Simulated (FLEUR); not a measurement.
## MnS (Rambergite): parallel and opposed starts

Aim: find out whether MnS (Rambergite) carries moments, and which collinear order costs least.

Program: FLEUR MaX-R8.1. Level of theory: PBEsol with U = 4 eV on Mn d; all-electron FLAPW, Dirac cores, scalar-relativistic bands. Results are calculated unless marked as measured.

The database entry behind the starting cell differs from later determinations by our own check (about 0.3 % short against later determinations), so it need not match the best structure at ambient conditions.

### 1. The starting structure

Symmetry: P6_3mc, No. 186, hexagonal system. Conventional cell: a = 3.976 Å, b = 3.976 Å, c = 6.432 Å, α = 90.00°, β = 90.00°, γ = 120.00°. Nearest to Mn lie 4 S at 2.41 to 2.48 Å. Nearest to S lie 4 Mn at 2.41 to 2.48 Å. Farther neighbours and most contacts between anions are not listed.

### 2. Run 1 (ferro ++)

The parallel start comes first: it shows whether parallel moments hold. A Hubbard U acts on the open shell, since semilocal functionals spread its electrons too much.

inpgen writes inp.xml from crystal.txt; cutoffs, mixing, functional, smearing and local orbitals are then set in the file. The k list default-1 (kpts.xml, not shown) is a Γ-centred 6×6×6 mesh; where the ranks do not divide the number of points, some are split in two of half the weight.

inp.xml

```
<?xml version="1.0" encoding="UTF-8" standalone="no"?>
<fleurInput fleurInputVersion="0.39">
   <comment>
      MnS
   </comment>
   <calculationSetup>
      <cutoffs Kmax="4.29" Gmax="12.9" GmaxXC="12.9" numbands="0"/>
      <scfLoop itmax="130" minDistance="0.0001" maxIterBroyd="15" imix="Anderson" alpha="0.05" precondParam="0.0" spinf="2.0" sdNocoIR="T"/>
      <coreElectrons ctail="T" frcor="F" kcrel="0" coretail_lmax="0"/>
      <xcFunctional name="PBEs" relativisticCorrections="F"/>
      <magnetism jspins="2"/>
      <soc l_soc="F" theta="0.0" phi="0.0" spav="F"/>
      <expertModes spex="0" secvar="F"/>
      <geometryOptimization l_f="F" forcealpha="1.0" forcemix="BFGS" epsdisp="0.00001" epsforce="0.00001"/>
      <ldaU l_linMix="F" mixParam="0.05" spinf="1.0"/>
   </calculationSetup>
   <cell>
      <bzIntegration valenceElectrons="42.0" mode="hist" fermiSmearingEnergy="0.00183747">
         <kPointListSelection listName="default-1"/>
         <xi:include xmlns:xi="http://www.w3.org/2001/XInclude" href="kpts.xml"> </xi:include>
      </bzIntegration>
      <xi:include xmlns:xi="http://www.w3.org/2001/XInclude" href="sym.xml"> </xi:include>
      <bulkLattice scale="1.0">
         <bravaisMatrix>
            <row-1>    7.5135510713529081     0.0000000000188973     0.0000000000000000</row-1>
            <row-2>   -3.7567755356859025     6.5069261004216132     0.0000000000000000</row-2>
            <row-3>    0.0000000000000000     0.0000000000000000    12.1547184334272007</row-3>
         </bravaisMatrix>
      </bulkLattice>
   </cell>
   <atomSpecies>
      <species name="Manganese 4.500" element="Mn" atomicNumber="25">
         <mtSphere radius="2.69" gridPoints="889" logIncrement="0.014"/>
         <atomicCutoffs lmax="10" lnonsphr="8"/>
         <electronConfig flipSpins="F">
            <coreConfig>(1s1/2) (2s1/2) (2p1/2) (2p3/2)</coreConfig>
            <valenceConfig>(3s1/2) (3p1/2) (3p3/2) (4s1/2) (3d3/2) (3d5/2)</valenceConfig>
            <stateOccupation state="(3d3/2)" spinUp="1.75" spinDown="0.25"/>
            <stateOccupation state="(3d5/2)" spinUp="3.0" spinDown="0.0"/>
         </electronConfig>
         <energyParameters s="4" p="4" d="3" f="4"/>
         <ldaU l="2" U="4.0" J="0.0" l_amf="F"/>
         <lo type="SCLO" l="0" n="3" eDeriv="0"/>
         <lo type="SCLO" l="1" n="3" eDeriv="0"/>
      </species>
      <species name="Sulfur (S)" element="S" atomicNumber="16">
         <mtSphere radius="1.75" gridPoints="579" logIncrement="0.02"/>
         <atomicCutoffs lmax="6" lnonsphr="4"/>
         <electronConfig flipSpins="F">
            <coreConfig>(1s1/2) (2s1/2) (2p1/2) (2p3/2)</coreConfig>
            <valenceConfig>(3s1/2) (3p1/2) (3p3/2)</valenceConfig>
            <stateOccupation state="(3p1/2)" spinUp="0.666667" spinDown="0.666667"/>
            <stateOccupation state="(3p3/2)" spinUp="1.333333" spinDown="1.333333"/>
         </electronConfig>
         <energyParameters s="3" p="3" d="3" f="4"/>
      </species>
   </atomSpecies>
   <atomGroups>
      <atomGroup species="Manganese 4.500">
         <relPos label="                   1">1.000/3.000 -1.000/3.000 .0000000000</relPos>
         <relPos label="                   2">-1.000/3.000 1.000/3.000 1.000/2.000</relPos>
         <force calculate="T" relaxXYZ="TTT"/>
      </atomGroup>
      <atomGroup species="Sulfur (S)">
         <relPos label="                   3">1.000/3.000 -1.000/3.000 .3850000000</relPos>
         <relPos label="                   4">-1.000/3.000 1.000/3.000 -.1150000000</relPos>
         <force calculate="T" relaxXYZ="TTT"/>
      </atomGroup>
   </atomGroups>
   <output dos="F" band="F" slice="F">
      <bandDOS minEnergy="-.5*Htr" maxEnergy="0.5*Htr" sigma="0.015" storeEVData="T"/>
      <plotting iplot="0" polar="F">
         <plot TwoD="T" vec1="  1.0  0.0  0.0" vec2="  0.0  1.0  0.0" vec3="  0.0  0.0  1.0" zero="  0.0  0.0  0.0" file="plot"/>
      </plotting>
      <moessbauerParams electricFieldGradient="F" isomerShift="F" coreHyperfine="F" valenceHyperfine="F"/>
   </output>
</fleurInput>
```

crystal.txt

```
MnS
&input film=F cartesian=F /
3.97599999997  0.00000000001  0.00000000000
-1.98799999999  3.44331700542  0.00000000000
0.00000000000  0.00000000000  6.43200000000
1.8897261246
1.0 1.0 1.0

4
25 0.33333333333  0.66666666667  0.00000000000 : 4.500
25 0.66666666667  0.33333333333  0.50000000000 : 4.500
16 0.33333333333  0.66666666667  0.38500000000
16 0.66666666667  0.33333333333  0.88500000000

&kpt div1=6 div2=6 div3=6 gamma=T /
```

Command:

```bash
$ OMP_NUM_THREADS=1 inpgen -f crystal.txt > inpgen.log  # inp.xml is then edited as shown
$ OMP_NUM_THREADS=1 mpirun -n 4 fleur_MPI > fleur.log
```

Output:

```text
Welcome to FLEUR        (www.flapw.de)
      MaX-Release 8.1          (www.max-centre.eu)

 ========== k-point set info ==========
 Selected k-point list: default-1
 k-point list type: mesh
 6 x 6 x 6
 Number of k points: 28

 ------------Calculation Setup---------------------------
 Number of MPI-tasks      :            4
 Number of PE/node        :            4
 Number of OMP-threads    :            1
 k-points in parallel     :            4
 pe's per k-point         :            1
 No of k-point loops      :            7
 Eigenvalue solver        :       lapack
 Number of basis functions:          832
 Approximate size of matrices (H+S) per k-point:         0.021 GB
 --------------------------------------------------------
 no density matrix found ... skipping LDA+U
 Reset of history
 Iteration:     1   Distance:       8.73547893 me/bohr^3
 Iteration:     2   Distance:       8.34143427 me/bohr^3
 Iteration:     3   Distance:       7.68596620 me/bohr^3
 Iteration:     4   Distance:       3.98243553 me/bohr^3
 Iteration:     5   Distance:       1.88912169 me/bohr^3
 Iteration:     6   Distance:       1.55297313 me/bohr^3
 Iteration:     7   Distance:       0.33620586 me/bohr^3
 Iteration:     8   Distance:       0.30224325 me/bohr^3
 Iteration:     9   Distance:       0.05109993 me/bohr^3
 Iteration:    10   Distance:       0.04245235 me/bohr^3
 Iteration:    11   Distance:       0.00856694 me/bohr^3
 Iteration:    12   Distance:       0.00788683 me/bohr^3
 Iteration:    13   Distance:       0.00367028 me/bohr^3
 Iteration:    14   Distance:       0.00088000 me/bohr^3
 Iteration:    15   Distance:       0.00058148 me/bohr^3
 Iteration:    16   Distance:       0.00012664 me/bohr^3
 Iteration:    17   Distance:       0.00011595 me/bohr^3
 Iteration:    18   Distance:       0.00004696 me/bohr^3

 ********************************************************************
 Run finished successfully
 Stop message:
   all done
 ********************************************************************

--- out.xml (last complete iteration) ---
<iteration numberForCurrentRun="   18" overallNumber="   18">
         [... left out ...]
         <bandgap value="1.3411750674" units="eV"/>
         <sumValenceSingleParticleEnergies value="-30.5388239081" units="Htr"/>
         <FermiEnergy value="0.1723502993" units="Htr"/>
         <valenceDensity>
            <mtCharges spin="1">
               <mtCharge atomType="1" total="9.4660845" s="1.2571274" p="3.3053072" d="4.8608594" f="0.0306034"/>
               <mtCharge atomType="2" total="1.5427322" s="0.5470722" p="0.9803705" d="0.0140301" f="0.0010536"/>
            </mtCharges>
            <mtCharges spin="2">
               <mtCharge atomType="1" total="4.7425003" s="1.1891023" p="3.2141057" d="0.2976883" f="0.0294244"/>
               <mtCharge atomType="2" total="1.5068446" s="0.5420327" p="0.9624974" d="0.0021861" f="0.0000867"/>
            </mtCharges>
            <spinDependentCharge spin="1" total="26.0000000" interstitial="3.9823665" mtSpheres="22.0176335"/>
            <spinDependentCharge spin="2" total="16.0000000" interstitial="3.5013103" mtSpheres="12.4986897"/>
            <totalCharge value="42.0000000000"/>
         </valenceDensity>
         [... left out ...]
         <allElectronCharges>
            <spinDependentCharge spin="1" total="46.0000000" interstitial="3.9837190" mtSpheres="42.0162810"/>
            <spinDependentCharge spin="2" total="36.0000000" interstitial="3.5026607" mtSpheres="32.4973393"/>
            <totalCharge value="81.9999999846"/>
         </allElectronCharges>
         <magneticMomentsInMTSpheres units="muBohr">
            <globalMagMoment atomType="1" vec="0.00000   0.00000   4.72358"/>
            <localMagMoment atomType="1" vec="0.00000   0.00000   4.72358"/>
            <globalMagMoment atomType="2" vec="0.00000   0.00000   0.03589"/>
            <localMagMoment atomType="2" vec="0.00000   0.00000   0.03589"/>
         </magneticMomentsInMTSpheres>
         <moessbauerParams unitsHFF="kG" unitsIS="e/bohr^3" unitsEFG="Htr/bohr^2">
         </moessbauerParams>
         <totalEnergy value="    -3112.2142765530" units="Htr">
            <sumOfEigenvalues value="    -1797.5888801469">
               <coreElectrons value="-1767.0500562388"/>
               <valenceElectrons value="-30.5388239081"/>
            </sumOfEigenvalues>
            <densityCoulombPotentialIntegral value="-4742.1722673545"/>
            <densityEffectivePotentialIntegral value="-4941.7046862840"/>
            <chargeDenXCDenIntegral value="-152.5291538697"/>
            <FockExchangeEnergyValence value="0.0000000000"/>
            <FockExchangeEnergyCore value="0.0000000000"/>
            <atomTypeDependentContributions atomType="1">
               <electronNucleiInteractionDifferentMTs value="2763.8797358988"/>
               <MadelungTerm value="-12.0570363664"/>
            </atomTypeDependentContributions>
            <atomTypeDependentContributions atomType="2">
               <electronNucleiInteractionDifferentMTs value="932.1397405851"/>
               <MadelungTerm value="-25.3361997882"/>
            </atomTypeDependentContributions>
            <dftUCorrection value="-0.6979174953"/>
            <tkbTimesEntropy value="0.0000000000"/>
            <freeEnergy value="-3112.2142765530"/>
            <extrapolationTo0K value="-3112.2142765530"/>
         </totalEnergy>
         <ldaUDensityMatrix>
            <densityMatrixFor spin="1" atomType="1" uIndex="1" l="2" U="4.00000000" J="0.00000000">
               (+0.97367,+0.00000) (+0.00000,+0.00000) (+0.00000,+0.00000) (+0.00000,-0.00587) (+0.00000,+0.00000)
               (+0.00000,+0.00000) (+0.96770,+0.00000) (+0.00000,+0.00000) (+0.00000,+0.00000) (+0.00000,+0.00587)
               (+0.00000,+0.00000) (+0.00000,+0.00000) (+0.97811,+0.00000) (+0.00000,+0.00000) (+0.00000,+0.00000)
               (+0.00000,+0.00587) (+0.00000,+0.00000) (+0.00000,+0.00000) (+0.96770,+0.00000) (+0.00000,+0.00000)
               (+0.00000,+0.00000) (+0.00000,-0.00587) (+0.00000,+0.00000) (+0.00000,+0.00000) (+0.97367,+0.00000)
            </densityMatrixFor>
            <densityMatrixFor spin="2" atomType="1" uIndex="1" l="2" U="4.00000000" J="0.00000000">
               (+0.06787,+0.00000) (+0.00000,+0.00000) (+0.00000,+0.00000) (+0.00020,-0.02687) (+0.00000,+0.00000)
               (+0.00000,+0.00000) (+0.03999,+0.00000) (+0.00000,+0.00000) (+0.00000,+0.00000) (+0.00020,+0.02687)
               (+0.00000,+0.00000) (+0.00000,+0.00000) (+0.08196,+0.00000) (+0.00000,+0.00000) (+0.00000,+0.00000)
               (+0.00020,+0.02687) (+0.00000,+0.00000) (+0.00000,+0.00000) (+0.03999,+0.00000) (+0.00000,+0.00000)
               (+0.00000,+0.00000) (+0.00020,-0.02687) (+0.00000,+0.00000) (+0.00000,+0.00000) (+0.06787,+0.00000)
            </densityMatrixFor>
         </ldaUDensityMatrix>
         <ldaUDensityMatrixConvergence>
            <distance spin="1" distance="0.000000"/>
            <distance spin="2" distance="0.000001"/>
         </ldaUDensityMatrixConvergence>
         <densityConvergence units="me/bohr^3">
            <chargeDensity spin="1" distance="0.0000359248"/>
            <chargeDensity spin="2" distance="0.0000299159"/>
            <overallChargeDensity distance="0.0000465346"/>
            <spinDensity distance="0.0000469642"/>
         </densityConvergence>
      </iteration>
```

Wall time 2.3 min (4 MPI ranks of Arm Neoverse V2, shared host); peak memory 0.41 GiB.

Spin moment in the muffin-tin sphere by atom:

```tsv
atom	spin moment in the muffin-tin sphere (μB)
Mn1	4.72
Mn2	4.72
S3	0.04
S4	0.04
```

Read from the output:

```yaml
free_energy: -84687.6648 eV
program_s_band_gap_on_this_mesh_in_a_metal_only_a_level_spacing: 1.341 eV
magnetization: 10 μB
final_state: ferromagnetic
```

After 18 cycles the largest moment stands at 4.72 μB.

### 3. Order 2, typed as antiferro +-

Another pattern of signs weighs the neighbour shells otherwise.

inp.xml: that of step 2 with these lines changed.

```diff
@@ -45,2 +45,16 @@
       </species>
+      <species name="Manganese -4.500" element="Mn" atomicNumber="25">
+         <mtSphere radius="2.69" gridPoints="889" logIncrement="0.014"/>
+         <atomicCutoffs lmax="10" lnonsphr="8"/>
+         <electronConfig flipSpins="F">
+            <coreConfig>(1s1/2) (2s1/2) (2p1/2) (2p3/2)</coreConfig>
+            <valenceConfig>(3s1/2) (3p1/2) (3p3/2) (4s1/2) (3d3/2) (3d5/2)</valenceConfig>
+            <stateOccupation state="(3d3/2)" spinUp="0.25" spinDown="1.75"/>
+            <stateOccupation state="(3d5/2)" spinUp="0.0" spinDown="3.0"/>
+         </electronConfig>
+         <energyParameters s="4" p="4" d="3" f="4"/>
+         <ldaU l="2" U="4.0" J="0.0" l_amf="F"/>
+         <lo type="SCLO" l="0" n="3" eDeriv="0"/>
+         <lo type="SCLO" l="1" n="3" eDeriv="0"/>
+      </species>
       <species name="Sulfur (S)" element="S" atomicNumber="16">
@@ -60,2 +74,5 @@
          <relPos label="                   1">1.000/3.000 -1.000/3.000 .0000000000</relPos>
+         <force calculate="T" relaxXYZ="TTT"/>
+      </atomGroup>
+      <atomGroup species="Manganese -4.500">
          <relPos label="                   2">-1.000/3.000 1.000/3.000 1.000/2.000</relPos>
@@ -65,2 +82,5 @@
          <relPos label="                   3">1.000/3.000 -1.000/3.000 .3850000000</relPos>
+         <force calculate="T" relaxXYZ="TTT"/>
+      </atomGroup>
+      <atomGroup species="Sulfur (S)">
          <relPos label="                   4">-1.000/3.000 1.000/3.000 -.1150000000</relPos>
```

crystal.txt: that of step 2 with these lines changed.

```diff
@@ -10,3 +10,3 @@
 25 0.33333333333  0.66666666667  0.00000000000 : 4.500
-25 0.66666666667  0.33333333333  0.50000000000 : 4.500
+25 0.66666666667  0.33333333333  0.50000000000 : -4.500
 16 0.33333333333  0.66666666667  0.38500000000
```

Output:

```text
[banner, memory and clock lines left out]
Welcome to FLEUR        (www.flapw.de)
      MaX-Release 8.1          (www.max-centre.eu)

 ========== k-point set info ==========
 Selected k-point list: default-1
 k-point list type: mesh
 0 x 0 x 0
 Number of k points: 36

 ------------Calculation Setup---------------------------
 Number of PE/node        :            4
 Number of OMP-threads    :            1
 k-points in parallel     :            4
 pe's per k-point         :            1
 No of k-point loops      :            9
 Eigenvalue solver        :       lapack
 Number of basis functions:          832
 Approximate size of matrices (H+S) per k-point:         0.021 GB
 no density matrix found ... skipping LDA+U
 Reset of history
 Iteration:     1   Distance:       8.62553894 me/bohr^3
 Iteration:     2   Distance:       8.32536774 me/bohr^3
 Iteration:     3   Distance:       7.67324889 me/bohr^3
 Iteration:     4   Distance:       4.06362116 me/bohr^3
 Iteration:     5   Distance:       2.22305812 me/bohr^3
 Iteration:     6   Distance:       1.64153071 me/bohr^3
 Iteration:     7   Distance:       0.42203157 me/bohr^3
 Iteration:     8   Distance:       0.30965103 me/bohr^3
 Iteration:     9   Distance:       0.04863057 me/bohr^3
 Iteration:    10   Distance:       0.04897127 me/bohr^3
 Iteration:    11   Distance:       0.00826926 me/bohr^3
 Iteration:    12   Distance:       0.00701440 me/bohr^3
 Iteration:    13   Distance:       0.00268827 me/bohr^3
 Iteration:    14   Distance:       0.00153760 me/bohr^3
 Iteration:    15   Distance:       0.00042285 me/bohr^3
 Iteration:    16   Distance:       0.00020615 me/bohr^3
 Iteration:    17   Distance:       0.00018293 me/bohr^3
 Iteration:    18   Distance:       0.00011599 me/bohr^3
 Iteration:    19   Distance:       0.00004616 me/bohr^3

 ********************************************************************
 Run finished successfully
 Stop message:
   all done
 ********************************************************************

--- out.xml (last complete iteration) ---
<iteration numberForCurrentRun="   19" overallNumber="   19">
         [... left out ...]
         <bandgap value="2.1885860609" units="eV"/>
         <sumValenceSingleParticleEnergies value="-30.5207791925" units="Htr"/>
         <FermiEnergy value="0.1537416178" units="Htr"/>
         <valenceDensity>
            <mtCharges spin="1">
               <mtCharge atomType="1" total="9.4327433" s="1.2495973" p="3.2929617" d="4.8495214" f="0.0290014"/>
               <mtCharge atomType="2" total="4.7813766" s="1.1946088" p="3.2202400" d="0.3229913" f="0.0308370"/>
               <mtCharge atomType="3" total="1.5165600" s="0.5435611" p="0.9675674" d="0.0050710" f="0.0002897"/>
               <mtCharge atomType="4" total="1.5299459" s="0.5449960" p="0.9721290" d="0.0117864" f="0.0008612"/>
            </mtCharges>
            <mtCharges spin="2">
               <mtCharge atomType="1" total="4.7813768" s="1.1946093" p="3.2202397" d="0.3229916" f="0.0308369"/>
               <mtCharge atomType="2" total="9.4327432" s="1.2495983" p="3.2929603" d="4.8495215" f="0.0290015"/>
               <mtCharge atomType="3" total="1.5299473" s="0.5449962" p="0.9721301" d="0.0117864" f="0.0008612"/>
               <mtCharge atomType="4" total="1.5165596" s="0.5435615" p="0.9675667" d="0.0050710" f="0.0002897"/>
            </mtCharges>
            <spinDependentCharge spin="1" total="21.0000000" interstitial="3.7393743" mtSpheres="17.2606257"/>
            <spinDependentCharge spin="2" total="21.0000000" interstitial="3.7393731" mtSpheres="17.2606269"/>
            <totalCharge value="42.0000000000"/>
         </valenceDensity>
         [... left out ...]
         <magneticMomentsInMTSpheres units="muBohr">
            <globalMagMoment atomType="1" vec="0.00000   0.00000   4.65137"/>
            <localMagMoment atomType="1" vec="0.00000   0.00000   4.65137"/>
            <globalMagMoment atomType="2" vec="0.00000   0.00000  -4.65137"/>
            <localMagMoment atomType="2" vec="0.00000   0.00000  -4.65137"/>
            <globalMagMoment atomType="3" vec="0.00000   0.00000  -0.01339"/>
            <localMagMoment atomType="3" vec="0.00000   0.00000  -0.01339"/>
            <globalMagMoment atomType="4" vec="0.00000   0.00000   0.01339"/>
            <localMagMoment atomType="4" vec="0.00000   0.00000   0.01339"/>
         </magneticMomentsInMTSpheres>
         [... left out ...]
         <totalEnergy value="    -3112.2179132549" units="Htr">
            <sumOfEigenvalues value="    -1797.5958920635">
               <coreElectrons value="-1767.0751128710"/>
               <valenceElectrons value="-30.5207791925"/>
            </sumOfEigenvalues>
            <densityCoulombPotentialIntegral value="-4742.1419575848"/>
            <densityEffectivePotentialIntegral value="-4941.6613435079"/>
            <chargeDenXCDenIntegral value="-152.5197005424"/>
            <FockExchangeEnergyValence value="0.0000000000"/>
            <FockExchangeEnergyCore value="0.0000000000"/>
         [... left out ...]
            <dftUCorrection value="-0.6951858127"/>
            <tkbTimesEntropy value="0.0000000000"/>
            <freeEnergy value="-3112.2179132549"/>
            <extrapolationTo0K value="-3112.2179132549"/>
         </totalEnergy>
         [... left out ...]
         <ldaUDensityMatrixConvergence>
            <distance spin="1" distance="0.000001"/>
            <distance spin="2" distance="0.000002"/>
         </ldaUDensityMatrixConvergence>
         <densityConvergence units="me/bohr^3">
            <chargeDensity spin="1" distance="0.0000290931"/>
            <chargeDensity spin="2" distance="0.0000333722"/>
            <overallChargeDensity distance="0.0000422984"/>
            <spinDensity distance="0.0000461636"/>
         </densityConvergence>
      </iteration>
```

Run time: 3.3 min. Hardware: 4 MPI ranks; peak memory 0.51 GiB.

Spin moment in the muffin-tin sphere by atom:

```tsv
atom	spin moment in the muffin-tin sphere (μB)
Mn1	4.65
Mn2	-4.65
S3	-0.01
S4	0.01
```

This step gave:

- free energy: -84687.7637 eV
- program's band gap on this mesh (in a metal only a level spacing): 2.189 eV
- magnetization: 0 μB
- final state: antiferromagnetic

It lies 49.5 meV a seeded atom under the first start, and its largest moment is 4.65 μB against 4.72 μB.

(Part 1 of 2 ends here.)

[Logs and program files are shortened in this print: banners, set-up blocks, solver, clock and traceback lines can be left out without a mark of their own.]

[Logs are printed without paths, hosts, clocks, repeated set-up lines and the standing remarks that a program may print on its own settings, such as how far it seeks lower states.]

[Hosts, paths, dates, database ids (printed as entryN), source tags and the programs' standing remarks are cut or masked in the printed files.]

[Where a cell is said to come from a database of computed structures, the database is the Materials Project.]
